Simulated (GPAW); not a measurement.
Records of electronic-structure calculations.

```
1T-SnO2 monolayer: simulated STM images
1.0
     3.18077    0.00000    0.00000
    -1.59039    2.75463    0.00000
     0.00000    0.00000   16.05750
O Sn
2 1
Direct
  0.66667 0.33333 0.43593
  0.33333 0.66667 0.56407
  0.00000 0.00000 0.50000
# method: GPAW, PAW setups; slab in vacuum (and 1 further level or step)
# program: GPAW 26.7.0
# settings of one run: mode pw, cutoff 500 eV, PBE, k mesh (12, 12), fermi-dirac smearing, smearing width 0.05 eV, nbands 200, dipole on, probe 4.8 Å, height 4 Å, vac 7 Å, STM (-0.5, 0.5) V
# cost: 2 runs, 5.4 min in all on 1 thread of Arm Neoverse V2, shared host (the runs of this entry)
# notes: The layer’s cell and atoms come from the relaxation; spin-orbit coupling and temperature are left out.
# work function, upper and lower face (Fermi level placed in the gap by the smearing): 7.327 and 7.334 eV
# ionisation energy from the upper face (highest filled level on the mesh): 8.45 eV
# electron affinity from the upper face (lowest empty Kohn-Sham level on the mesh): 5.58 eV
# dipole along the normal: 3.0e-4 e Å
```

[Logs are printed without paths, hosts, clocks, repeated set-up lines and the standing remarks that a program may print on its own settings, such as how far it seeks lower states.]

[Hosts, paths, dates, database ids (printed as entryN), source tags and the programs' standing remarks are cut or masked in the printed files.]
